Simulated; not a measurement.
Entries from a set of simulations; values are calculated unless marked as measured.

```json
{"subject": "Black arsenene monolayer in a perpendicular field", "lattice_ang": [[4.5122, 0.0, -0.0], [0.0, 3.6975, 0.0], [0.0, 0.0, 20.4048]], "atoms": [["As", 0.0628, 0.0, 0.4411], ["As", 0.4372, 0.5, 0.4411], ["As", 0.9372, 0.0, 0.5589], ["As", 0.5628, 0.5, 0.5589]], "method": "plane-wave DFT, PBE-D3(BJ), built-in PAW (and 1 further level or step)", "program": "unnamed code", "settings_of_one_run": "cutoff 420 eV, 10×12×1 k-mesh, smearing width 0.05 eV, 1 layers, stack black arsenene monolayer, PAW set soft 2", "cost": "9 runs, 15 min in all on 2 threads of Arm Neoverse N1, shared host (the runs of this entry)", "notes": "The program’s warnings: xc potential rough in thin density. Semilocal functionals give gaps that are too small, and excitons are not included. Spin-orbit coupling is left out.", "results": {"gap_without_field": "0.389 eV", "ionisation_energy_upper_face": "4.20 eV", "electron_affinity_upper_face": "3.81 eV", "equivalent_conductor_thickness_atoms_held": "5.03 Å"}}
```

[Logs are printed without paths, hosts, clocks, repeated set-up lines and the standing remarks that a program may print on its own settings, such as how far it seeks lower states.]

[Hosts, paths, dates, database ids (printed as entryN), source tags and the programs' standing remarks are cut or masked in the printed files.]

[Maps of the electrostatic potential energy from the program leave out the sawtooth potential of an applied field or a dipole correction, so their vacuum need not be flat; planar profiles and work functions include it.]
